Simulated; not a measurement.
**Simulated STM of Rh(110)-(2x1)-Pb surface alloy**

The cell holds 10 atoms: 9 Rh and 1 Pb. Its edges and angles: a = 3.800 Å, b = 5.374 Å, c = 22.738 Å, α = 90.0°, β = 90.0°, γ = 90.0°. Vacuum lies along c.

| Quantity | Value |
| --- | --- |
| method | plane-wave DFT, PBE, built-in PAW; Tersoff-Hamann images (and 3 further levels or steps) |
| program | unnamed code |
| settings of one run | cutoff 420 eV, 16×12×1 k-mesh, Fermi-Dirac occupations, smearing width 0.05 eV, surface Rh(110)-(2x1)-Pb surface alloy, biases (-0.3, -1, -2, 0.3, 1, 2) V, heights (3, 4.5) Å |
| cost | 6 runs, 10 min in all on 4 threads of Arm Neoverse V2, shared host (the runs of this entry) |
| notes | The program’s warnings: xc potential rough in thin density. The in-plane cell was held at the value typed in, not relaxed. Spin-orbit coupling is left out, which matters for the bands of elements this heavy. |
| work function | 4.11 eV |
| filled states, sample bias -0.3 V, setpoint the mean density at 3 Å | corrugation 0.67 Å, highest over Pb |
| filled states, sample bias -0.3 V, setpoint the mean density at 4.5 Å | corrugation 0.36 Å, highest over Pb |
| filled states, sample bias -1 V, setpoint the mean density at 3 Å | corrugation 0.45 Å, highest over Pb |
| filled states, sample bias -1 V, setpoint the mean density at 4.5 Å | corrugation 0.22 Å, highest over Pb |
| filled states, sample bias -2 V, setpoint the mean density at 3 Å | corrugation 0.57 Å, highest over Pb |
| filled states, sample bias -2 V, setpoint the mean density at 4.5 Å | corrugation 0.28 Å, highest over Pb |
| empty states, sample bias +0.3 V, setpoint the mean density at 3 Å | corrugation 0.68 Å, highest over Pb |
| empty states, sample bias +0.3 V, setpoint the mean density at 4.5 Å | corrugation 0.43 Å, highest over Pb |
| empty states, sample bias +1 V, setpoint the mean density at 3 Å | corrugation 0.38 Å, highest over Pb |
| empty states, sample bias +1 V, setpoint the mean density at 4.5 Å | corrugation 0.13 Å, highest over Pb |
| empty states, sample bias +2 V, setpoint the mean density at 3 Å | corrugation 0.77 Å, highest over Pb |
| empty states, sample bias +2 V, setpoint the mean density at 4.5 Å | corrugation 0.41 Å, highest over Pb |

The bright spots lie over Pb in the filled states and over Pb in the empty states, with corrugations from 0.13 to 0.77 Å. Between 3 and 5 Å the density falls as exp(−2κz) with κ from 0.90 to 1.18 Å⁻¹, so the current drops by a factor of 6.0 to 11 per ångström.

[Hosts, paths, dates, database ids (printed as entryN), source tags and the programs' standing remarks are cut or masked in the printed files.]
